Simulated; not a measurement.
# Screened interactions in CrF6 (R-3), part 2 of 3

How strongly is the local Coulomb interaction screened in CrF6 (R-3)?

Non-magnetic LDA, then constrained RPA, plane waves, PAW.

So far. Step 2 (LDA bands and orbital weights): The gap is indirect, with the least direct gap 0.06 eV higher. Step 3 (Constrained RPA: Cr t2g, bands c1 to c3, 4×4×4 mesh …): On the Cr t2g shell, screening brings the on-site interaction from 15.8 eV down to U = 4.41 eV.

### 4. Constrained RPA: Cr d, bands c1 to c5, 4×4×4 mesh, medium accuracy

Level of this step: constrained RPA on LDA, plane waves, PAW.

input.yaml reads:

```yaml
crystal:
  lattice:
    - [-0.54342176, 2.55823634, -4.46604437]
    - [-4.46604437, 0.54342176, -2.55823634]
    - [-2.55823634, 4.46604437, -0.54342176]
  atoms:
    - { symbol: Cr, position: [0.0, 0.0, 0.0] }
    - { symbol: F, position: [0.36859872, 0.0818433, 0.77900413] }
    - { symbol: F, position: [0.0818433, 0.77900413, 0.36859872] }
    - { symbol: F, position: [0.22099587, 0.63140128, 0.9181567] }
    - { symbol: F, position: [0.9181567, 0.22099587, 0.63140128] }
    - { symbol: F, position: [0.63140128, 0.9181567, 0.22099587] }
    - { symbol: F, position: [0.77900413, 0.36859872, 0.0818433] }
kpoints:
  mp_grid: { grid: [6, 6, 6] }
hamiltonian:
  xc: lda
scf:
  occupations: { method: gaussian, width: 0.08 }
  n_extra_bands: 19
  max_iter: 150
  lower_state_search: "off"
output:
  crpa:
    kmesh: [4, 4, 4]
    target_bands: [c1, c5]
    projections: [{ species: Cr, l: d, shell: 3 }]
  local_orbitals:
    kmesh: [8, 8, 8]
    orbitals: [{ species: Cr, l: d, shell: 3 }]
    window: { bands: [c1, c5] }
    seedname: lo
```

The run is started by

```bash
$ dft run input.yaml --threads 4 --pin off --max-ram 9216MiB --backend cpu --events-out ev --progress --plain --runs-dir out
```

Numbers of over 12 decimals in the logs are rounded to 6 here.

Output:

```text
[...]
Crystal: 7 atoms, lattice volume = 87.355 Å³
Basis set: ecut = 420 eV, 1707 PW (Γ)
Bands: 47, of which v1, the nominal top of the filled ones, is band 28 counted from 1 (27 counted from 0)
Symmetry: 6 space group operations
[...]
k-points: 40 of 216
[...]
SCF iter   1: F=—  HF=-8082.789416 eV  |F-HF|=—  |Δ(HF+E_count)|=         —  Δρ=1.90e-2  dr2=2.06e-1  ethr=1.77e-3  ⟨swp⟩=5.5  Hψ=7923  notcnv=0  defer=221
[...]
SCF iter   8: F=-8082.724883 eV  HF=-8082.724883 eV  |F-HF|=4.38e-8  |Δ(HF+E_count)|=   1.45e-7  Δρ=7.87e-6  dr2=6.30e-8  ethr=1.79e-10  ⟨swp⟩=8.2  Hψ=8459  notcnv=0
SCF 1 converged in 8 iterations: F = -8082.724883 eV  dr2 = 6.30e-8
[...]
cRPA screening: q 1/64
cRPA screening: q 2/64
cRPA screening: q 8/64 (q-point 3)
cRPA screening: q 11/64 (q-point 6)
cRPA screening: q 17/64 (q-point 7)
cRPA screening: q 23/64 (q-point 8)
cRPA screening: q 29/64 (q-point 10)
cRPA screening: q 35/64 (q-point 11)
cRPA screening: q 38/64 (q-point 22)
cRPA screening: q 40/64 (q-point 23)
cRPA screening: q 46/64 (q-point 24)
cRPA screening: q 52/64 (q-point 27)
cRPA screening: q 58/64 (q-point 28)
cRPA screening: q 64/64 (q-point 43)
SCF converged after 8 iterations
Free energy (F): -8082.724883 eV
[...]
Internal energy: -8082.724883 eV  (E = F + TS)
E sigma→0 (E₀):  -8082.724883 eV
Fermi energy:    0.141499 eV
[...]
--- Band table (eV; the first three rows and the last of 40) ---
  k-point 0: bands = [... 24 lower, -1.0642, -1.0243, -0.9840, -0.9840, 1.0599, 1.2740, 1.2740, 4.5817, ... 15 higher]
  k-point 1: bands = [... 24 lower, -1.1520, -1.0696, -0.9518, -0.8693, 1.1251, 1.2441, 1.3161, 4.5491, ... 15 higher]
  k-point 2: bands = [... 24 lower, -1.1287, -0.9922, -0.9532, -0.8735, 1.1449, 1.2312, 1.4140, 4.4778, ... 15 higher]
  k-point 39: bands = [... 24 lower, -1.1269, -1.1269, -0.9315, -0.9315, 1.2305, 1.3602, 1.3602, 4.5089, ... 15 higher]
[...]
bands read: the sum over 66 bands ends inside a degenerate multiplet in 1 slot, whose members it reads at an even weight; the widest, k=0: bands 66 to 67 (counted from 1) at 1/2 each
  χ-basis size per q: N_G = 310..323
[...]
Site 0, 3D, 5 of 5 d orbitals (Wannier functions 1, 2, 3, 4, 5; wannier90's mr 1, 2, 3, 4, 5):
      screened: U = 4.5174 eV, U' = 3.7365 eV, J = 0.3343 eV
      screened d-shell averages: U_bar = F0 = 3.8926 eV, J_bar = 0.4905 eV
      screened, to within: U = 7.6e-3 eV, U' = 7.6e-3 eV, J = 4.6e-4 eV
      screened d-shell averages, to within: U_bar = 6.2e-3 eV, J_bar = 8.0e-4 eV
      bare: V = 16.0636 eV, V' = 14.8482 eV, J = 0.4808 eV
      bare d-shell averages: V_bar = F0 = 15.0913 eV, J_bar = 0.7239 eV
[...]
```

Run time: 2 min. Hardware: 4 threads of AMD EPYC 9R45, shared host; peak memory 0.82 GiB.

This step gave:

```yaml
u: 4.517 eV
u_prime_inter_orbital: 3.736 eV
j: 0.3343 eV
bare_v: 16.06 eV
bare_j: 0.4808 eV
stated_bound_on_u: 0.007508 eV
u_over_bare_v: 0.2812
electrons_in_the_window: 0
head_of_the_constrained_inverse_dielectric_matrix: 0.3109
least_eigenvalue_of_the_projection_s_overlap: 0.5098
target_functions: 5
bands_in_the_sums: 66
r_m_s_miss_of_the_model_bands: 9.39e-5 eV
width_of_the_target_bands: 3.522 eV
weight_of_the_projected_orbitals_in_the_window: 0.5516
```

On the Cr d shell, screening brings the on-site interaction from 16.1 eV down to U = 4.52 eV.

Kanamori averages over each shell's functions. Crpa shells, by row:

```csv
site,element,shell,orbitals,U (eV),U' (eV),J (eV),bare V (eV),bare V' (eV),bare J (eV),bound on U (eV)
1,Cr,3D,5,4.517,3.736,0.3343,16.06,14.85,0.4808,0.007508
```

Density-density elements U_iijj, eV. U matrix, by row:

```csv
orbital,Cr1 dz2,Cr1 dxz,Cr1 dyz,Cr1 dx2-y2,Cr1 dxy
Cr1 dz2,4.672,3.901,3.901,3.733,3.599
Cr1 dxz,3.901,4.414,3.61,3.7,3.61
Cr1 dyz,3.901,3.61,4.414,3.7,3.61
Cr1 dx2-y2,3.733,3.7,3.7,4.672,4.002
Cr1 dxy,3.599,3.61,3.61,4.002,4.414
```

Exchange elements U_ijji, eV. J matrix, by row:

```
   orbital  Cr1 dz2  Cr1 dxz  Cr1 dyz  Cr1 dx2-y2  Cr1 dxy
   Cr1 dz2        -    0.288    0.289        0.47    0.368
   Cr1 dxz    0.288        -    0.327       0.342    0.327
   Cr1 dyz    0.289    0.327        -       0.342    0.327
Cr1 dx2-y2     0.47    0.342    0.342           -    0.262
   Cr1 dxy    0.368    0.327    0.327       0.262        -
```

Projected local orbitals of the target window. Electronic bands along the path, in eV, zero at the Fermi level; # counts the bands kept:

```
     point    #1    #2    #3    #4
         Γ  0.92  1.13  1.13  4.44
   halfway  1.02  1.18  1.18  4.40
         T  1.09  1.22  1.22  4.37
   halfway  1.14  1.17  1.26  4.31
        H2  1.11  1.16  1.29  4.28
jump to H0  1.11  1.16  1.29  4.28
   halfway  1.06  1.12  1.28  4.29
         L  0.96  1.11  1.33  4.30
   halfway  1.02  1.08  1.22  4.37
         Γ  0.92  1.13  1.13  4.44
   halfway  1.05  1.10  1.21  4.37
        S0  1.07  1.16  1.29  4.27
jump to S2  1.07  1.16  1.29  4.27
   halfway  1.01  1.16  1.34  4.25
         F  0.98  1.17  1.36  4.24
   halfway  1.01  1.16  1.21  4.34
         Γ  0.92  1.13  1.13  4.44
```

The same for Kohn-Sham, solved directly:

```
point    #1    #2    #3    #4
    Γ  0.92  1.13  1.13  4.44
    T  1.09  1.22  1.22  4.37
   H2  1.11  1.16  1.29  4.28
   H0  1.11  1.16  1.29  4.28
    L  0.96  1.11  1.33  4.30
    Γ  0.92  1.13  1.13  4.44
   S0  1.07  1.16  1.29  4.27
   S2  1.07  1.16  1.29  4.27
    F  0.98  1.17  1.36  4.24
    Γ  0.92  1.13  1.13  4.44
```

The first set of electronic bands as a text plot (rows in eV, shown from 0.9 to 4.4 only; labels by their first letter):

```
    4.3 |        *******************          ***************
    4.2 |
    4.0 |
    3.9 |
    3.7 |
    3.6 |
    3.4 |
    3.3 |
    3.1 |
    3.0 |
    2.9 |
    2.7 |
    2.6 |
    2.4 |
    2.3 |
    2.1 |
    2.0 |
    1.9 |
    1.7 |
    1.6 |
    1.4 |                                             **
    1.3 |      *********************         *********  *****
    1.1 |********************************************************
    1.0 |*****               *********************  *************
         Γ       T     H|H     L        Γ         S|S  F        Γ
```

Onsite levels, by row:

```csv
orbital,level less Fermi level (eV)
Cr1 dz2,4.351
Cr1 dxz,1.158
Cr1 dyz,1.158
Cr1 dx2-y2,4.351
Cr1 dxy,1.158
```

Largest distinct elements between sites. Hoppings, by row:

```
      from          to    cell  distance (Å)   t (eV)
   Cr1 dyz     Cr1 dz2  -1 0 0         5.175  -0.0562
   Cr1 dxy  Cr1 dx2-y2   0 0 1         5.175   0.0489
   Cr1 dxz  Cr1 dx2-y2   0 1 0         5.175   0.0484
   Cr1 dz2     Cr1 dxy  1 0 -1         4.805   -0.039
   Cr1 dyz     Cr1 dxz  -1 0 1         4.805   0.0381
   Cr1 dyz     Cr1 dyz  -1 0 0         5.175   -0.037
   Cr1 dyz  Cr1 dx2-y2  -1 1 0         4.805  -0.0338
   Cr1 dxz     Cr1 dz2  0 -1 0         5.175  -0.0286
   Cr1 dxy     Cr1 dz2   0 0 1         5.175   0.0276
Cr1 dx2-y2  Cr1 dx2-y2   0 0 1         5.175   0.0258
   Cr1 dxy  Cr1 dx2-y2  -1 1 0         4.805   0.0257
Cr1 dx2-y2     Cr1 dxy  0 1 -1         4.805   -0.023
```

### 5. Constrained RPA: Cr t2g + anion p, bands v18 to c3, 4×4×4 mesh, medium accuracy

Changes to input.yaml since step 4:

```diff
@@ -25,8 +25,12 @@
     kmesh: [4, 4, 4]
-    target_bands: [c1, c5]
-    projections: [{ species: Cr, l: d, shell: 3 }]
+    target_bands: [v18, c3]
+    projections:
+      - { species: Cr, l: d, shell: 3, orbitals: [dxz, dyz, dxy] }
+      - { species: F, l: p, shell: 2 }
   local_orbitals:
     kmesh: [8, 8, 8]
-    orbitals: [{ species: Cr, l: d, shell: 3 }]
-    window: { bands: [c1, c5] }
+    orbitals:
+      - { species: Cr, l: d, shell: 3, orbitals: [dxz, dyz, dxy] }
+      - { species: F, l: p, shell: 2 }
+    window: { bands: [v18, c3] }
     seedname: lo
```

Output:

```text
[...]
Crystal: 7 atoms, lattice volume = 87.355 Å³
Basis set: ecut = 420 eV, 1707 PW (Γ)
Bands: 47, of which v1, the nominal top of the filled ones, is band 28 counted from 1 (27 counted from 0)
Symmetry: 6 space group operations
[...]
k-points: 40 of 216
[...]
SCF iter   1: F=—  HF=-8082.789416 eV  |F-HF|=—  |Δ(HF+E_count)|=         —  Δρ=1.90e-2  dr2=2.06e-1  ethr=1.77e-3  ⟨swp⟩=5.5  Hψ=7923  notcnv=0  defer=221
[...]
SCF iter   8: F=-8082.724883 eV  HF=-8082.724883 eV  |F-HF|=4.38e-8  |Δ(HF+E_count)|=   1.45e-7  Δρ=7.87e-6  dr2=6.30e-8  ethr=1.79e-10  ⟨swp⟩=8.2  Hψ=8459  notcnv=0
SCF 1 converged in 8 iterations: F = -8082.724883 eV  dr2 = 6.30e-8
[...]
cRPA screening: q 1/64
cRPA screening: q 2/64
cRPA screening: q 8/64 (q-point 3)
cRPA screening: q 11/64 (q-point 6)
cRPA screening: q 17/64 (q-point 7)
cRPA screening: q 23/64 (q-point 8)
cRPA screening: q 29/64 (q-point 10)
cRPA screening: q 35/64 (q-point 11)
cRPA screening: q 38/64 (q-point 22)
cRPA screening: q 40/64 (q-point 23)
cRPA screening: q 46/64 (q-point 24)
cRPA screening: q 52/64 (q-point 27)
cRPA screening: q 58/64 (q-point 28)
cRPA screening: q 64/64 (q-point 43)
SCF converged after 8 iterations
Free energy (F): -8082.724883 eV
[...]
Internal energy: -8082.724883 eV  (E = F + TS)
E sigma→0 (E₀):  -8082.724883 eV
Fermi energy:    0.141499 eV
[...]
--- Band table (eV; the first three rows and the last of 40) ---
  k-point 0: bands = [... 24 lower, -1.0642, -1.0243, -0.9840, -0.9840, 1.0599, 1.2740, 1.2740, 4.5817, ... 15 higher]
  k-point 1: bands = [... 24 lower, -1.1520, -1.0696, -0.9518, -0.8693, 1.1251, 1.2441, 1.3161, 4.5491, ... 15 higher]
  k-point 2: bands = [... 24 lower, -1.1287, -0.9922, -0.9532, -0.8735, 1.1449, 1.2312, 1.4140, 4.4778, ... 15 higher]
  k-point 39: bands = [... 24 lower, -1.1269, -1.1269, -0.9315, -0.9315, 1.2305, 1.3602, 1.3602, 4.5089, ... 15 higher]
[...]
χ-basis size per q: N_G = 310..323
[...]
Each shell's averages of U are screened by what lies outside the whole window alone: parameters of one model of all the shells.
    Site 0, 3D, 3 of 5 d orbitals (Wannier functions 1, 2, 3; wannier90's mr 2, 3, 5):
      screened: U = 9.2312 eV, U' = 7.7903 eV, J = 0.7198 eV
      screened, to within: U = 1.8e-2 eV, U' = 1.8e-2 eV, J = 9.5e-4 eV
      bare: V = 22.7781 eV, V' = 21.0091 eV, J = 0.8812 eV
    Site 1, 2P, 3 of 3 p orbitals (Wannier functions 4, 5, 6; wannier90's mr 1, 2, 3):
      screened: U = 10.5478 eV, U' = 8.6480 eV, J = 0.8908 eV
      screened, to within: U = 2.9e-2 eV, U' = 2.9e-2 eV, J = 1.3e-3 eV
      bare: V = 23.1311 eV, V' = 20.7416 eV, J = 1.1230 eV
    Site 2, 2P, 3 of 3 p orbitals (Wannier functions 7, 8, 9; wannier90's mr 1, 2, 3):
      screened: U = 10.5478 eV, U' = 8.6480 eV, J = 0.8908 eV
      screened, to within: U = 2.9e-2 eV, U' = 2.9e-2 eV, J = 1.3e-3 eV
      bare: V = 23.1311 eV, V' = 20.7416 eV, J = 1.1230 eV
    Site 3, 2P, 3 of 3 p orbitals (Wannier functions 10, 11, 12; wannier90's mr 1, 2, 3):
      screened: U = 10.5478 eV, U' = 8.6480 eV, J = 0.8908 eV
      screened, to within: U = 2.9e-2 eV, U' = 2.9e-2 eV, J = 1.3e-3 eV
      bare: V = 23.1311 eV, V' = 20.7416 eV, J = 1.1230 eV
    Site 4, 2P, 3 of 3 p orbitals (Wannier functions 13, 14, 15; wannier90's mr 1, 2, 3):
      screened: U = 10.5478 eV, U' = 8.6480 eV, J = 0.8908 eV
      screened, to within: U = 2.9e-2 eV, U' = 2.9e-2 eV, J = 1.3e-3 eV
      bare: V = 23.1311 eV, V' = 20.7416 eV, J = 1.1230 eV
    Site 5, 2P, 3 of 3 p orbitals (Wannier functions 16, 17, 18; wannier90's mr 1, 2, 3):
      screened: U = 10.5478 eV, U' = 8.6480 eV, J = 0.8908 eV
      screened, to within: U = 2.9e-2 eV, U' = 2.9e-2 eV, J = 1.3e-3 eV
      bare: V = 23.1311 eV, V' = 20.7416 eV, J = 1.1230 eV
    Site 6, 2P, 3 of 3 p orbitals (Wannier functions 19, 20, 21; wannier90's mr 1, 2, 3):
      screened: U = 10.5478 eV, U' = 8.6480 eV, J = 0.8908 eV
      screened, to within: U = 2.9e-2 eV, U' = 2.9e-2 eV, J = 1.3e-3 eV
      bare: V = 23.1311 eV, V' = 20.7416 eV, J = 1.1230 eV
[...]
```

The job ended after 5.6 min (4 threads; peak memory 1.1 GiB; 21 min of CPU time).

Numbers from this step:

| Quantity | Value |
| --- | --- |
| U | 9.231 eV |
| U prime (inter-orbital) | 7.790 eV |
| J | 0.7198 eV |
| bare V | 22.78 eV |
| bare J | 0.8812 eV |
| stated bound on U | 0.01725 eV |
| U over bare V | 0.4053 |
| electrons in the window | 36 |
| head of the constrained inverse dielectric matrix | 0.4857 |
| least eigenvalue of the projection's overlap | 0.5948 |
| target functions | 21 |
| bands in the sums | 62 |
| r.m.s. miss of the model bands | 9.00e-5 eV |
| width of the target bands | 6.714 eV |
| weight of the projected orbitals in the window | 0.9779 |

On the Cr t2g shell, screening brings the on-site interaction from 22.8 eV down to U = 9.23 eV.

Kanamori averages over each shell's functions. Crpa shells, by row:

```
site  element  shell  orbitals  U (eV)  U' (eV)  J (eV)  bare V (eV)  bare V' (eV)  bare J (eV)  bound on U (eV)
   1       Cr     3D         3   9.231     7.79  0.7198        22.78         21.01       0.8812          0.01725
   2        F     2P         3   10.55    8.648  0.8908        23.13         20.74        1.123          0.02872
   3        F     2P         3   10.55    8.648  0.8908        23.13         20.74        1.123          0.02872
   4        F     2P         3   10.55    8.648  0.8908        23.13         20.74        1.123          0.02872
   5        F     2P         3   10.55    8.648  0.8908        23.13         20.74        1.123          0.02872
   6        F     2P         3   10.55    8.648  0.8908        23.13         20.74        1.123          0.02872
   7        F     2P         3   10.55    8.648  0.8908        23.13         20.74        1.123          0.02872
```

Projected local orbitals of the target window. Electronic bands along the path, in eV, zero at the Fermi level; v1 is the highest filled band, c1 the lowest empty one:

| point | v4 | v3 | v2 | v1 | c1 | c2 | c3 |
| --- | --- | --- | --- | --- | --- | --- | --- |
| Γ | -1.21 | -1.17 | -1.13 | -1.13 | 0.92 | 1.13 | 1.13 |
| halfway | -1.24 | -1.24 | -1.06 | -1.06 | 1.02 | 1.18 | 1.18 |
| T | -1.27 | -1.27 | -1.07 | -1.07 | 1.09 | 1.22 | 1.22 |
| halfway | -1.42 | -1.16 | -1.05 | -1.05 | 1.14 | 1.17 | 1.26 |
| H2 | -1.63 | -1.08 | -1.05 | -0.95 | 1.11 | 1.16 | 1.29 |
| jump to H0 | -1.63 | -1.08 | -1.05 | -0.95 | 1.11 | 1.16 | 1.29 |
| halfway | -1.47 | -1.10 | -1.04 | -0.95 | 1.06 | 1.12 | 1.28 |
| L | -1.28 | -1.17 | -1.07 | -1.00 | 0.96 | 1.11 | 1.33 |
| halfway | -1.26 | -1.18 | -1.10 | -1.00 | 1.02 | 1.08 | 1.22 |
| Γ | -1.21 | -1.17 | -1.13 | -1.13 | 0.92 | 1.13 | 1.13 |
| halfway | -1.39 | -1.11 | -1.03 | -1.02 | 1.05 | 1.10 | 1.21 |
| S0 | -1.41 | -1.13 | -1.04 | -0.92 | 1.07 | 1.16 | 1.29 |
| jump to S2 | -1.41 | -1.13 | -1.04 | -0.92 | 1.07 | 1.16 | 1.29 |
| halfway | -1.38 | -1.17 | -1.06 | -0.92 | 1.01 | 1.16 | 1.34 |
| F | -1.35 | -1.21 | -1.07 | -0.92 | 0.98 | 1.17 | 1.36 |
| halfway | -1.33 | -1.16 | -1.10 | -0.98 | 1.01 | 1.16 | 1.21 |
| Γ | -1.21 | -1.17 | -1.13 | -1.13 | 0.92 | 1.13 | 1.13 |

The same for Kohn-Sham, solved directly:

| point | v4 | v3 | v2 | v1 | c1 | c2 | c3 |
| --- | --- | --- | --- | --- | --- | --- | --- |
| Γ | -1.21 | -1.17 | -1.13 | -1.13 | 0.92 | 1.13 | 1.13 |
| T | -1.27 | -1.27 | -1.07 | -1.07 | 1.09 | 1.22 | 1.22 |
| H2 | -1.63 | -1.08 | -1.05 | -0.95 | 1.11 | 1.16 | 1.29 |
| H0 | -1.63 | -1.08 | -1.05 | -0.95 | 1.11 | 1.16 | 1.29 |
| L | -1.28 | -1.17 | -1.07 | -1.00 | 0.96 | 1.11 | 1.33 |
| Γ | -1.21 | -1.17 | -1.13 | -1.13 | 0.92 | 1.13 | 1.13 |
| S0 | -1.41 | -1.13 | -1.04 | -0.92 | 1.07 | 1.16 | 1.29 |
| S2 | -1.41 | -1.13 | -1.04 | -0.92 | 1.07 | 1.16 | 1.29 |
| F | -1.35 | -1.21 | -1.07 | -0.92 | 0.98 | 1.17 | 1.36 |
| Γ | -1.21 | -1.17 | -1.13 | -1.13 | 0.92 | 1.13 | 1.13 |

(Continued in part 3 of 3.)

[Paths, hosts, dates, memory and timing lines, banners, echoed tables and standing remarks are left out of the program output.]

[Logs are printed without paths, hosts, clocks, repeated set-up lines and the standing remarks that a program may print on its own settings, such as how far it seeks lower states.]

[Runs of the session that timed out or met a known fault of the program may be left out.]

[Hosts, paths, dates, database ids (printed as entryN), source tags and the programs' standing remarks are cut or masked in the printed files.]
